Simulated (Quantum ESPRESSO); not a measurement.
# Energy and gap at +3 % biaxial strain: 1T-HgF2, 1 layer

How the rows were computed: Quantum ESPRESSO 7.5 driven by ASE, PBE, GBRV ultrasoft, ESM (bc1); atomic heights clamped; cell area 11.786 Å² at zero strain.

```
strain (%)  energy (meV a cell)  gap on the mesh (eV)
        −3                83.39                 1.773
      −1.5                22.54                 1.773
         0                 0.00                 1.767
      +1.5                10.61                 1.755
```

One more run was made and is withheld. What are energy and gap at +3 %, and how stiff is the sheet?

**Fit.** About zero, E'' = (22.54 + 10.61 − 2 × 0.00)/1.5² = 14.73 meV per %² and E' = (10.61 − 22.54)/3 = −3.98 meV per %. With E = A K ε², where K = (C11 + C22)/2 + C12 (C11 + C12 for a hexagonal sheet), K = 14.73 × 10/(2 × 11.786) × 16.02 = 100 N/m. The parabola gives E(+3 %) = 0.00 + 3 × (−3.98) + 4.5 × 14.73 = 54.4 meV. Continuing the last slope, the gap is 2 × 1.755 − 1.767 = 1.743 eV.

**Check.** E = 49.9 meV and the gap 1.739 eV. The parabola misses by +4.5 meV, too high, since bonds soften under tension. The gap's line misses by +0.004 eV.

Caveats: Clamped heights stiffen sheets with several planes. Semilocal gap, no spin-orbit coupling.

Run time: 7.5 min on 2 MPI ranks of Arm Neoverse V1, shared host (Quantum ESPRESSO, whole script of 5 runs, PBE, HgF2, k-mesh 18×18×1, cutoff 40 Ry).

[Logs are printed without paths, hosts, clocks, repeated set-up lines and the standing remarks that a program may print on its own settings, such as how far it seeks lower states.]
